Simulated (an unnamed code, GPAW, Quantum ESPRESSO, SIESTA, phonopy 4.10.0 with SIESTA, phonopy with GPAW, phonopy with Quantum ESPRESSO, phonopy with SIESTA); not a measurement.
# KHf3 (Fm-3m): frozen phonons in the unit cell, part 3 of 3

Is this structure of KHf3 (Fm-3m) stable at the zone centre, and do the programs agree?

Quantum ESPRESSO 7.5; DFT LDA, scalar-relativistic, plane waves, JTH PAW pseudopotentials (first level; the others are named where they enter).

So far, highest optical zone-centre mode (no LO-TO term) (cm⁻¹): step 5 (from forces to phonons, Quantum ESPRESSO LDA (own cell)) 177; step 8 (from forces to phonons, GPAW LDA (own cell)) 176.

The structure was built from a prototype and need not be the compound's stable phase.

## 12. Force constants by phonopy, SIESTA LDA SZP (own cell)

Level of this step: DFT LDA, numerical atomic orbitals (SZP), PseudoDojo norm-conserving pseudopotentials converted to PSML (phonopy 4.10.0 with SIESTA).

phonons.py

```python
import numpy as np
import phonopy

ph = phonopy.load('phonopy_disp.yaml', produce_fc=False, is_nac=False)
f = np.load('forces.npy')
ph.forces = f - f.mean(axis=1, keepdims=True)
ph.produce_force_constants()
ph.symmetrize_force_constants()
ph.run_qpoints([[0, 0, 0]])
print('THz', np.round(ph.qpoints.frequencies[0], 3))
ph.set_irreps([0, 0, 0], degeneracy_tolerance=0.05)
ph.show_irreps()
```

Started as:

```
$ python phonons.py
```

Output:

```text
THz [0.    0.    0.    1.484 1.484 1.484 3.132 3.132 3.132 6.547 6.547 6.547]

-------------------------------
  Irreducible representations
-------------------------------
q-point: [0. 0. 0.]
Point group: m-3m
Point group at q-point: m-3m

Original rotation matrices:

     1         2         3         4         5         6
 --------  --------  --------  --------  --------  --------
  1  0  0  -1  0  0   1  1  1  -1 -1 -1   0  1  0   0 -1  0
  0  1  0   0 -1  0   0  0 -1   0  0  1   1  0  0  -1  0  0
  0  0  1   0  0 -1  -1  0  0   1  0  0  -1 -1 -1   1  1  1

     7         8         9        10        11        12
 --------  --------  --------  --------  --------  --------
[...]
13        14        15        16        17        18
 --------  --------  --------  --------  --------  --------
[...]
37        38        39        40        41        42
[...]
43        44        45        46        47        48
[...]
Transformation matrix:

-0.500  0.000 -0.500
 0.000  0.500  0.500
 0.500  0.500  0.000

[...]
C4^2       sgh       C2        sgd       C3        S6
[...]
C2        sgd       C3        S6        C4        S4
[...]
C3        S6        C2        sgd       C3        S6
[...]
C4        S4        C3        S6        C4        S4
[...]
C3        S6        C2        sgd       C3        S6
 --------  --------  --------  --------  --------  --------
[...]
C2        sgd       C3        S6        C4        S4
 --------  --------  --------  --------  --------  --------
[...]
0  0 -1   0  0  1   0  0 -1   0  0  1   0  0 -1   0  0  1
  0 -1  0   0  1  0  -1  0  0   1  0  0   0  1  0   0 -1  0

Character table:

  1 (  -0.000): T1u
    ( 3,   0.0) ( 3, 180.0) ( 1,   0.0) ( 1, 180.0) ( 1, 180.0) ( 1,   0.0)
    ( 1,   0.0) ( 1, 180.0) ( 1, 180.0) ( 1,   0.0) ( 1, 180.0) ( 1,   0.0)
    ( 1, 180.0) ( 1,   0.0) ( 1, 180.0) ( 1,   0.0) ( 0,   0.0) ( 0,   0.0)
[...]
4 (   1.484): T2g
[...]
7 (   3.132): T1u
[...]
10 (   6.547): T1u
[...]
( 0,   0.0) ( 0,   0.0) ( 1, 180.0) ( 1,   0.0) ( 0,   0.0) ( 0,   0.0)
    ( 1, 180.0) ( 1,   0.0) ( 0,   0.0) ( 0,   0.0) ( 1,   0.0) ( 1, 180.0)
```

Numbers from this step:

| Item | Value |
| --- | --- |
| highest optical zone-centre mode (no LO-TO term) | 218.4 cm⁻¹ |
| lowest optical zone-centre mode | 49.49 cm⁻¹ |

No LO-TO term; unit eigenvectors of the mass-weighted matrix. Modes at Γ, with each element's share of the kinetic energy:

```csv
mode,frequency (cm⁻¹),symmetry,K %,Hf %
1,0.0,T1u,7,93
2,0.0,T1u,7,93
3,0.0,T1u,7,93
4,49.5,T2g,0,100
5,49.5,T2g,0,100
6,49.5,T2g,0,100
7,104.5,T1u,3,97
8,104.5,T1u,3,97
9,104.5,T1u,3,97
10,218.4,T1u,90,10
11,218.4,T1u,90,10
12,218.4,T1u,90,10
```

The highest optical mode goes from 177 cm⁻¹ in the first level to 218 cm⁻¹, in a cell 1.8 % larger, far more than the cell should explain.

## 13. Side by side: Quantum ESPRESSO LDA JTH PAW 40 (own cell) and SIESTA LDA SZP (own cell)

Worked out from the results:

| Property | Result |
| --- | --- |
| root-mean-square difference | 25.39 cm⁻¹ |
| largest difference | 41.85 cm⁻¹ |

Optical modes, paired by symmetry label. Frequencies side by side, by row:

```csv
q (reciprocal lattice),mode,Quantum ESPRESSO LDA JTH PAW 40 (own cell) (cm⁻¹),SIESTA LDA SZP (own cell) (cm⁻¹)
0 0 0,4,35.96,49.49
0 0 0,5,35.96,49.49
0 0 0,6,35.96,49.49
0 0 0,7,104.6,104.5
0 0 0,8,104.6,104.5
0 0 0,9,104.6,104.5
0 0 0,10,176.5,218.4
0 0 0,11,176.5,218.4
0 0 0,12,176.5,218.4
```

The largest difference on the solved modes is 41.9 cm⁻¹, 24 % of the first level's highest frequency, on a mode that goes from 177 to 218 cm⁻¹. With one functional a miss of this size is no scatter between programs: it points to the atomic-orbital basis or the pseudopotentials of the second run.

## 14. Forces on displaced atoms, GPAW LDA dzp

Atomic orbitals (dzp) on a grid make a smaller and less complete basis than plane waves.

This step: DFT LDA, scalar-relativistic, numerical atomic orbitals (dzp), GPAW PAW setups (GPAW 26.7.0).

forces.py

```python
import os
import numpy as np
from ase.io import read, write
from gpaw import GPAW, FermiDirac
from glob import glob
from ase.parallel import parprint, world

def calculator(label):
    return GPAW(mode='lcao', basis='dzp', h=0.14, xc='LDA', kpts={'size': (10, 10, 10), 'gamma': True},
                occupations=FermiDirac(0.1), convergence={'density': 1e-7}, maxiter=200, txt=label + '.txt')

forces = []
for name in sorted(glob('POSCAR-*')):
    atoms = read(name, format='vasp')
    atoms.calc = calculator(name.replace('POSCAR', 'disp'))
    forces.append(atoms.get_forces())
    parprint(name, 'energy', round(atoms.get_potential_energy(), 6), 'eV  largest force', round(float(abs(forces[-1]).max()), 5), 'eV/A', flush=True)
if world.rank == 0:
    np.save('forces.npy', np.array(forces))
```

POSCAR

```
K  Hf
 1.0000000000000000
    -3.5749844999999985    0.0000000000000000    3.5749844999999989
     0.0000000000000000    3.5749844999999985    3.5749844999999985
    -3.5749844999999985    3.5749844999999985    0.0000000000000000
 K   Hf 
   1   3
Direct
  0.0000000000000000  0.0000000000000000 -0.0000000000000000
  0.5000000000000000  0.4999999999999999  0.5000000000000001
  0.7500000000000001  0.7500000000000000  0.7500000000000000
  0.2500000000000000  0.2500000000000000  0.2500000000000001
```

displace.py

```python
import phonopy
from phonopy.interface.calculator import read_crystal_structure, write_supercells_with_displacements

cell, info = read_crystal_structure('POSCAR', interface_mode='vasp')
ph = phonopy.Phonopy(cell, supercell_matrix=[1, 1, 1], primitive_matrix='P')
ph.generate_displacements(distance=0.01)
write_supercells_with_displacements('vasp', ph.supercell, ph.supercells_with_displacements)
ph.save('phonopy_disp.yaml')
print(len(ph.supercells_with_displacements), 'displaced supercells of', len(ph.supercell), 'atoms')
```

Started as:

```
$ python displace.py
$ mpirun -n 4 gpaw python forces.py
```

Output:

```text

```

The run was cut off at its time limit.

The time allotted to this level ran out, so this level gives no phonons.

## 15. The ladder

Results are set side by side.

Optical modes at the zone centre, no LO-TO term. Levels:

```csv
level,volume (Å³/atom),highest (cm⁻¹),median (cm⁻¹),lowest optical (cm⁻¹),imaginary modes
Quantum ESPRESSO LDA JTH PAW 40 (own cell),22.84,176.5,104.6,36,0
GPAW LDA 500 (own cell),22.86,176.4,104.7,37.2,0
SIESTA LDA SZP (own cell),23.26,218.4,104.5,49.5,0
```

The highest mode spans 176.4 to 218.4 cm⁻¹ over the rows.

## 16. Results

```json
{"space group after relaxation": "Fm-3m", "highest and lowest optical mode, Quantum ESPRESSO LDA JTH PAW 40 (own cell)": "176 and 36 cm⁻¹", "highest and lowest optical mode, GPAW LDA 500 (own cell)": "176 and 37 cm⁻¹", "highest and lowest optical mode, SIESTA LDA SZP (own cell)": "218 and 50 cm⁻¹", "highest optical zone-centre mode (no LO-TO term) (first level)": "176.5 cm⁻¹"}
```

**Reading.** With Quantum ESPRESSO LDA the optical modes of KHf3 at the zone centre run from 36 to 177 cm⁻¹, so it is stable at Γ. Each in its own relaxed cell, GPAW LDA 500 misses Quantum ESPRESSO LDA JTH PAW 40 by 0.42 %, and SIESTA LDA SZP, the farthest, misses it by 14 % of its highest frequency (root mean square). GPAW LDA 500 (own cell) and SIESTA LDA SZP (own cell) stand 14 % apart by the same measure. Where modes are paired by rank, a crossing of modes can hide larger changes than these shares show. No phonons were obtained from GPAW LDA dzp. No row of the table has an imaginary mode at the zone centre; other wavevectors were not solved. These are harmonic frequencies at zero temperature: anharmonic shifts and linewidths and thermal expansion are left out. Spin-orbit coupling is left out, which can matter for the heavy elements here. In a metal the frequencies hang on the k mesh and the smearing, most of all near Kohn anomalies. The runs are without spin polarisation, although the cell has an odd electron count or an open d or f shell, so a magnetic state was not tested. The unnamed code's run uses PAW files made for PBE under another functional. The structure is a hypothetical one, built on a prototype. The electrons are smeared by 0.1 eV in the forces, which acts like an electron temperature; in a metal or semimetal, modes can move by several per cent with it and with the k mesh.

[Host names and launcher messages were left out of these logs when they were recorded.]

[Logs are printed without paths, hosts, clocks, repeated set-up lines and the standing remarks that a program may print on its own settings, such as how far it seeks lower states.]

[Hosts, paths, dates, database ids (printed as entryN), source tags and the programs' standing remarks are cut or masked in the printed files.]
